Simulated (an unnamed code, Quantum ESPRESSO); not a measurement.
**KAgCl2 (invented, started as alpha-NaFeO2): band edges in two programs**

Wanted: the same band-edge quantities of KAgCl2 (invented, started as alpha-NaFeO2) from two programs at one cell.

Main program and level: Quantum ESPRESSO 7.5 and the unnamed code; DFT PBE, scalar-relativistic, plane waves, GBRV ultrasoft pseudopotentials, in the first sound run; inputs show where later runs differ.

## (1) Starting point

It takes space group R-3m (No. 166, trigonal). The conventional cell has a = 4.231 Å, b = 4.231 Å, c = 20.139 Å, α = 90.00°, β = 90.00°, γ = 120.00°. K has 6 Cl at 3.10 Å nearest. Nearest to Ag lie 6 Cl at 2.84 Å. Nearest to Cl lie 3 Ag at 2.84 Å and 3 K at 3.10 Å. Farther neighbours and most contacts between anions are not listed.

Coordinates:

```cif
data_structure
_symmetry_space_group_name_H-M 'R-3m:H'
_symmetry_Int_Tables_number 166
_cell_length_a 4.2310
_cell_length_b 4.2310
_cell_length_c 20.1391
_cell_angle_alpha 90.000
_cell_angle_beta 90.000
_cell_angle_gamma 120.000
_cell_volume 312.21
loop_
_atom_site_label
_atom_site_type_symbol
_atom_site_symmetry_multiplicity
_atom_site_Wyckoff_symbol
_atom_site_fract_x
_atom_site_fract_y
_atom_site_fract_z
_atom_site_occupancy
K1 K 3 a 0.00000 0.00000 0.00000 1
Ag1 Ag 3 b 0.66667 0.33333 0.83333 1
Cl1 Cl 6 c 0.33333 0.66667 0.90508 1
```

## (2) Ground state, Quantum ESPRESSO

The self-consistent density of the unstrained cell, on which its band runs build.

scf.in

```
&CONTROL
  calculation = 'scf'
  prefix      = 'x'
  outdir      = './tmp'
  pseudo_dir  = './pseudo'
  tprnfor     = .true.
  tstress     = .true.
/
&SYSTEM
  ibrav       = 0
  nat         = 4
  ntyp        = 3
  ecutwfc     = 40.0
  ecutrho     = 240.0
  occupations = 'fixed'
  nbnd        = 23
/
&ELECTRONS
  conv_thr         = 1.0d-12
  mixing_beta      = 0.7
  electron_maxstep = 100
/
ATOMIC_SPECIES
 K      39.0983  K.upf
 Ag    107.8682  Ag.upf
 Cl     35.4500  Cl.upf
CELL_PARAMETERS angstrom
     2.115477599    1.221371561    6.713040759
    -2.115477599    1.221371561    6.713040759
     0.000000000   -2.442743122    6.713040759
ATOMIC_POSITIONS crystal
 K      0.000000000   0.000000000   0.000000000
 Ag     0.500000000   0.500000000   0.500000000
 Cl     0.238412762   0.238412762   0.238412762
 Cl     0.761587238   0.761587238   0.761587238
K_POINTS automatic
 6 6 6 0 0 0
```

Started as:

```
> OMP_NUM_THREADS=1 mpirun -n 4 pw.x -nk 4 -in scf.in > scf.out
```

Output:

```text
Program PWSCF v.7.5

     This program is part of the open-source Quantum ESPRESSO suite
     for quantum simulation of materials; please cite
         "P. Giannozzi et al., J. Phys.:Condens. Matter 21 395502 (2009);
         "P. Giannozzi et al., J. Phys.:Condens. Matter 29 465901 (2017);
         "P. Giannozzi et al., J. Chem. Phys. 152 154105 (2020);
     in publications or presentations arising from this work. More details at

     Message from routine setup:
     using ibrav=0 with symmetry is DISCOURAGED, use correct ibrav instead

     G-vector sticks info
     --------------------
     sticks:   dense  smooth     PW     G-vecs:    dense   smooth      PW
     Sum        1969    1315    405                44127    23967    4187

     Using Slab Decomposition

     bravais-lattice index     =            0
     lattice parameter (alat)  =      13.4996  a.u.
     unit-cell volume          =     702.3011 (a.u.)^3
     number of atoms/cell      =            4
     number of atomic types    =            3
     number of electrons       =        42.00
     number of Kohn-Sham states=           23
     kinetic-energy cutoff     =      40.0000  Ry
     charge density cutoff     =     240.0000  Ry
     scf convergence threshold =      1.0E-12
     mixing beta               =       0.7000
     number of iterations used =            8  plain     mixing
     Exchange-correlation=  SLA  PW   PBX  PBC
                           (   1   4   3   4   0   0   0)

     celldm(1)=  13.499565  celldm(2)=   0.000000  celldm(3)=   0.000000
     celldm(4)=   0.000000  celldm(5)=   0.000000  celldm(6)=   0.000000

     crystal axes: (cart. coord. in units of alat)
               a(1) = (   0.296133   0.170973   0.939720 )
               a(2) = (  -0.296133   0.170973   0.939720 )
               a(3) = (   0.000000  -0.341945   0.939720 )

     reciprocal axes: (cart. coord. in units 2 pi/alat)
               b(1) = (  1.688428  0.974814  0.354716 )
               b(2) = ( -1.688428  0.974814  0.354716 )
               b(3) = ( -0.000000 -1.949628  0.354716 )

     PseudoPot. # 1 for K  read from file:
     ./pseudo/K.upf
     Pseudo is Ultrasoft + core correction, Zval =  9.0
     Using radial grid of  841 points,  6 beta functions with:
                l(1) =   0
                l(2) =   0
                l(3) =   1
                l(4) =   1
                l(5) =   2
                l(6) =   2
     Q(r) pseudized with  6 coefficients,  rinner =    1.500   1.500   1.500
                                                       1.500   1.500

     PseudoPot. # 2 for Ag read from file:
     ./pseudo/Ag.upf
     Pseudo is Ultrasoft + core correction, Zval = 19.0
     Using radial grid of  887 points,  6 beta functions with:
                l(1) =   0
                l(2) =   0
                l(3) =   1
                l(4) =   1
                l(5) =   2
                l(6) =   2
     Q(r) pseudized with  6 coefficients,  rinner =    1.300   1.300   1.300
                                                       1.300   1.300

     PseudoPot. # 3 for Cl read from file:
     ./pseudo/Cl.upf
     Pseudo is Ultrasoft + core correction, Zval =  7.0
     Using radial grid of  909 points,  6 beta functions with:
                l(1) =   0
                l(2) =   0
                l(3) =   1
                l(4) =   1
                l(5) =   2
                l(6) =   2
     Q(r) pseudized with  8 coefficients,  rinner =    1.300   1.300   1.300
                                                       1.300   1.300

     atomic species   valence    mass     pseudopotential
     K                 9.00    39.09830     K ( 1.00)
     Ag               19.00   107.86820     Ag( 1.00)
     Cl                7.00    35.45000     Cl( 1.00)

     12 Sym. Ops., with inversion, found

   Cartesian axes

     site n.     atom                  positions (alat units)
         1        K      tau(   1) = (   0.0000000   0.0000000   0.0000000  )
         2        Ag     tau(   2) = (   0.0000000   0.0000000   1.4095797  )
         3        Cl     tau(   3) = (   0.0000000   0.0000000   0.6721236  )
         4        Cl     tau(   4) = (  -0.0000000   0.0000000   2.1470358  )

     number of k points=    32
                       cart. coord. in units 2pi/alat
        k(    1) = (   0.0000000   0.0000000   0.0000000), wk =   0.0092593
        k(    2) = (  -0.0000000  -0.3249381   0.0591193), wk =   0.0555556
        k(    3) = (  -0.0000000  -0.6498762   0.1182386), wk =   0.0555556
        k(    4) = (   0.0000000   0.9748142  -0.1773578), wk =   0.0277778
        k(    5) = (  -0.2814046  -0.1624690   0.1182386), wk =   0.0555556
        k(    6) = (  -0.2814046  -0.4874071   0.1773578), wk =   0.1111111
        k(    7) = (  -0.2814046   1.1372833  -0.1182386), wk =   0.1111111
        k(    8) = (  -0.2814046   0.8123452  -0.0591193), wk =   0.1111111
        k(    9) = (  -0.2814046   0.4874071   0.0000000), wk =   0.0555556
        k(   10) = (  -0.5628093  -0.3249381   0.2364771), wk =   0.0555556
        k(   11) = (  -0.5628093   1.2997523  -0.0591193), wk =   0.1111111
        k(   12) = (  -0.5628093   0.9748142  -0.0000000), wk =   0.0555556
        k(   13) = (   0.8442139   0.4874071  -0.3547157), wk =   0.0277778
        k(   14) = (  -0.0000000  -0.0000000   0.1773578), wk =   0.0185185
        k(   15) = (  -0.0000000  -0.3249381   0.2364771), wk =   0.0555556
        k(   16) = (   0.0000000   1.2997523  -0.0591193), wk =   0.0555556
[...]
k(   25) = (   1.1256185  -0.0000000  -0.1773578), wk =   0.0555556
        k(   26) = (   0.8442139   0.4874071  -0.1773578), wk =   0.0555556
        k(   27) = (  -0.0000000  -0.0000000   0.3547157), wk =   0.0185185
        k(   28) = (  -0.0000000   1.6246904   0.0591193), wk =   0.0555556
        k(   29) = (  -0.0000000   1.2997523   0.1182386), wk =   0.0555556
        k(   30) = (   1.4070231   0.8123452  -0.2364771), wk =   0.0555556
        k(   31) = (   1.4070231   0.4874071  -0.1773578), wk =   0.0555556
        k(   32) = (   0.0000000   0.0000000  -0.5320735), wk =   0.0092593

     Dense  grid:    44127 G-vectors     FFT dimensions: (  72,  72,  72)

     Smooth grid:    23967 G-vectors     FFT dimensions: (  60,  60,  60)

     Initial potential from superposition of free atoms

     starting charge      40.9965, renormalised to      42.0000

     negative rho (up, down):  3.151E-02 0.000E+00
     Starting wfcs are   29 randomized atomic wfcs

     per-process dynamical memory:    83.2 Mb

     Self-consistent Calculation

     iteration #  1     ecut=    40.00 Ry     beta= 0.70
[...]
estimated scf accuracy    <          1.5E-12 Ry

     iteration # 15     ecut=    40.00 Ry     beta= 0.70
     Davidson diagonalization with overlap
     ethr =  1.00E-13,  avg # of iterations =  1.6

     negative rho (up, down):  2.952E-02 0.000E+00

     total energy              =    -419.53761225 Ry
     estimated scf accuracy    <          3.7E-12 Ry

     iteration # 16     ecut=    40.00 Ry     beta= 0.70
     Davidson diagonalization with overlap
     ethr =  1.00E-13,  avg # of iterations =  1.0

     negative rho (up, down):  2.952E-02 0.000E+00

     End of self-consistent calculation

          k = 0.0000 0.0000 0.0000 (  2953 PWs)   bands (ev):

   -84.6288 -48.1764 -48.1351 -48.1351 -24.1471  -9.4824  -9.3508  -7.6033
    -7.6033  -7.4166   1.0159   1.4598   1.4598   2.8731   2.8731   2.9172
     2.9172   3.0965   3.1909   4.3078   4.3078   6.9689   9.7801

          k =-0.0000-0.3249 0.0591 (  2994 PWs)   bands (ev):

   -84.6288 -48.1764 -48.1357 -48.1354 -24.1439  -9.4613  -9.3147  -7.6145
    -7.6099  -7.4603   1.1761   1.4812   1.5154   2.2148   2.5355   2.8973
     3.0460   3.1623   3.2957   4.1779   4.2789   7.6661  10.1529

          k =-0.0000-0.6499 0.1182 (  3013 PWs)   bands (ev):

   -84.6288 -48.1764 -48.1362 -48.1356 -24.1375  -9.3950  -9.2682  -7.6364
    -7.6360  -7.5253   1.2525   1.4947   1.6163   1.8513   2.3191   2.5832
     2.9697   3.1353   3.2423   4.0260   4.2991   8.6869  10.1994

          k = 0.0000 0.9748-0.1774 (  2988 PWs)   bands (ev):

   -84.6288 -48.1762 -48.1362 -48.1356 -24.1343  -9.3610  -9.2443  -7.6691
    -7.6463  -7.5365   1.1057   1.6310   1.6488   1.8561   2.2962   2.3384
     2.8964   3.0311   3.1406   4.1108   4.3367   9.0677  10.0036

          k =-0.2814-0.1625 0.1182 (  2991 PWs)   bands (ev):

   -84.6288 -48.1764 -48.1356 -48.1354 -24.1439  -9.4770  -9.2969  -7.6145
    -7.6094  -7.4633   1.2033   1.4765   1.5333   2.2030   2.5063   2.9012
     3.0072   3.1407   3.2790   4.2124   4.3238   7.7282  10.0474

          k =-0.2814-0.4874 0.1774 (  3008 PWs)   bands (ev):

   -84.6288 -48.1764 -48.1360 -48.1356 -24.1391  -9.4221  -9.2689  -7.6398
    -7.6077  -7.5229   1.3307   1.4587   1.5844   1.9510   2.1444   2.7232
     3.0134   3.2144   3.2995   4.0833   4.1988   8.5419  10.3802

          k =-0.2814 1.1373-0.1182 (  3006 PWs)   bands (ev):

   -84.6288 -48.1763 -48.1362 -48.1358 -24.1343  -9.3354  -9.2726  -7.6593
    -7.6274  -7.5633   1.2149   1.4605   1.7272   1.9348   1.9959   2.4030
     2.9850   3.0787   3.2803   4.0740   4.1827   9.0877  10.5111

          k =-0.2814 0.8123-0.0591 (  3007 PWs)   bands (ev):

   -84.6288 -48.1764 -48.1362 -48.1358 -24.1343  -9.3612  -9.2437  -7.6593
    -7.6296  -7.5653   1.1774   1.5286   1.7480   1.9103   1.9894   2.3845
     2.9920   3.0823   3.2766   4.0751   4.1691   9.0684  10.4963

          k =-0.2814 0.4874 0.0000 (  3002 PWs)   bands (ev):

[...]
3.0167   3.2096   3.3156   4.1409   4.1476   8.5067  10.8477

          k =-0.5628-0.3249 0.2365 (  3000 PWs)   bands (ev):

[...]
2.9536   3.1330   3.2067   4.1422   4.3083   8.7953   9.9261

          k =-0.5628 1.2998-0.0591 (  3008 PWs)   bands (ev):

[...]
2.9836   3.0801   3.2365   4.1147   4.2169   9.0736  10.4374

          k =-0.5628 0.9748-0.0000 (  3010 PWs)   bands (ev):

[...]
2.9195   3.2218   3.2328   4.0747   4.1507   9.2979  10.9893

          k = 0.8442 0.4874-0.3547 (  3022 PWs)   bands (ev):

[...]
2.8660   3.0302   3.1232   4.1204   4.2868   8.8289  10.1391

          k =-0.0000-0.0000 0.1774 (  2956 PWs)   bands (ev):

[...]
2.8818   2.9365   3.2121   4.3363   4.3363   7.1702   9.6764

          k =-0.0000-0.3249 0.2365 (  2998 PWs)   bands (ev):

[...]
3.0165   3.1641   3.3522   4.1078   4.2645   7.8323  10.0562

          k = 0.0000 1.2998-0.0591 (  3015 PWs)   bands (ev):

[...]
2.9591   3.1403   3.2688   3.9566   4.2674   8.6585  10.2434

          k = 0.0000 0.9748-0.0000 (  3020 PWs)   bands (ev):

[...]
k =-0.0000 0.6499 0.0591 (  3000 PWs)   bands (ev):

[...]
k =-0.2814-0.1625 0.2956 (  2988 PWs)   bands (ev):

[...]
k =-0.2814 1.4622 0.0000 (  3001 PWs)   bands (ev):

[...]
k =-0.2814 1.1373 0.0591 (  3011 PWs)   bands (ev):

[...]
k =-0.2814 0.8123 0.1182 (  3010 PWs)   bands (ev):

[...]
k = 1.1256 0.6499-0.2956 (  2995 PWs)   bands (ev):

[...]
k = 1.1256 0.3249-0.2365 (  3008 PWs)   bands (ev):

[...]
k = 1.1256-0.0000-0.1774 (  2992 PWs)   bands (ev):

[...]
2.9196   3.2218   3.2329   4.0746   4.1508   9.2979  10.9682

          k = 0.8442 0.4874-0.1774 (  3010 PWs)   bands (ev):

[...]
2.8790   3.0304   3.1287   4.1180   4.2995   8.8863  10.0584

          k =-0.0000-0.0000 0.3547 (  2954 PWs)   bands (ev):

[...]
2.8753   2.8753   3.2176   4.3902   4.3902   7.6328   9.3899

          k =-0.0000 1.6247 0.0591 (  2977 PWs)   bands (ev):

[...]
2.9767   3.1435   3.3712   4.0859   4.2958   8.1032   9.8247

          k =-0.0000 1.2998 0.1182 (  3003 PWs)   bands (ev):

   -84.6288 -48.1763 -48.1362 -48.1356 -24.1375  -9.3777  -9.2915  -7.6359
    -7.6297  -7.5217   1.1313   1.4253   1.5972   1.9914   2.3602   2.7196
     2.9406   3.1418   3.2582   3.9850   4.2560   8.6919  10.1835

          k = 1.4070 0.8123-0.2365 (  2972 PWs)   bands (ev):

   -84.6288 -48.1762 -48.1356 -48.1353 -24.1439  -9.5284  -9.2397  -7.6144
    -7.6018  -7.4757   1.3350   1.3985   1.5531   2.2572   2.4860   2.7384
     2.9692   3.1240   3.3559   4.1150   4.3394   8.2139   9.6791

          k = 1.4070 0.4874-0.1774 (  2994 PWs)   bands (ev):

   -84.6288 -48.1763 -48.1360 -48.1355 -24.1391  -9.4191  -9.2768  -7.6399
    -7.5974  -7.5246   1.3013   1.3426   1.6216   2.1088   2.1120   2.7655
     3.0006   3.2414   3.2497   3.9826   4.2685   8.6829  10.2133

          k = 0.0000 0.0000-0.5321 (  2984 PWs)   bands (ev):

   -84.6288 -48.1765 -48.1353 -48.1353 -24.1471  -9.5979  -9.2125  -7.6038
    -7.6038  -7.4446   1.3361   1.5091   1.5091   2.4790   2.7790   2.7790
     2.8760   2.8760   3.2173   4.4159   4.4159   7.9405   9.1593

     highest occupied, lowest unoccupied level (ev):     4.4159    6.9689

!    total energy              =    -419.53761225 Ry
     estimated scf accuracy    <          3.6E-14 Ry

     The total energy is the sum of the following terms:
     one-electron contribution =    -267.86117118 Ry
     hartree contribution      =     146.34551077 Ry
     xc contribution           =     -57.06225394 Ry
     ewald contribution        =    -240.95969791 Ry

     convergence has been achieved in  16 iterations

     negative rho (up, down):  2.952E-02 0.000E+00

     Forces acting on atoms (cartesian axes, Ry/au):

     atom    1 type  1   force =     0.00000000    0.00000000   -0.00000000
     atom    2 type  2   force =     0.00000000    0.00000000    0.00000000
     atom    3 type  3   force =     0.00000000    0.00000000   -0.00001413
     atom    4 type  3   force =     0.00000000   -0.00000000    0.00001413

     Total force =     0.000020     Total SCF correction =     0.000000

     Computing stress (Cartesian axis) and pressure

     negative rho (up, down):  2.952E-02 0.000E+00
          total   stress  (Ry/bohr**3)                   (kbar)     P=       -2.06
  -0.00001204  -0.00000000  -0.00000000           -1.77       -0.00       -0.00
   0.00000000  -0.00001204   0.00000000            0.00       -1.77        0.00
   0.00000000   0.00000000  -0.00001801            0.00        0.00       -2.65

     Writing all to output data dir ./tmp/x.save/ :
     XML data file, charge density, pseudopotentials, collected wavefunctions

   JOB DONE.
```

Wall time 39 s (4 MPI ranks of Intel Xeon Platinum 8559C (Emerald Rapids), shared host); peak memory 0.15 GiB; 2.6 min of CPU time.

This step gave:

- free energy: -5708.1000 eV
- energy per atom: -1427.0250 eV
- volume per atom: 26.02 Å³
- pressure: -0.2063 GPa
- gap on the ground-state mesh: 2.553 eV

At this level the gap is 2.55 eV on the k-mesh of the self-consistent run, which can miss the band edges.

(Continued in part 2 of 5.)

[Launcher and loader lines and one remark on files are left out of these logs.]

[Logs are printed without paths, hosts, clocks, repeated set-up lines and the standing remarks that a program may print on its own settings, such as how far it seeks lower states.]

[Hosts, paths, dates, database ids (printed as entryN), source tags and the programs' standing remarks are cut or masked in the printed files.]
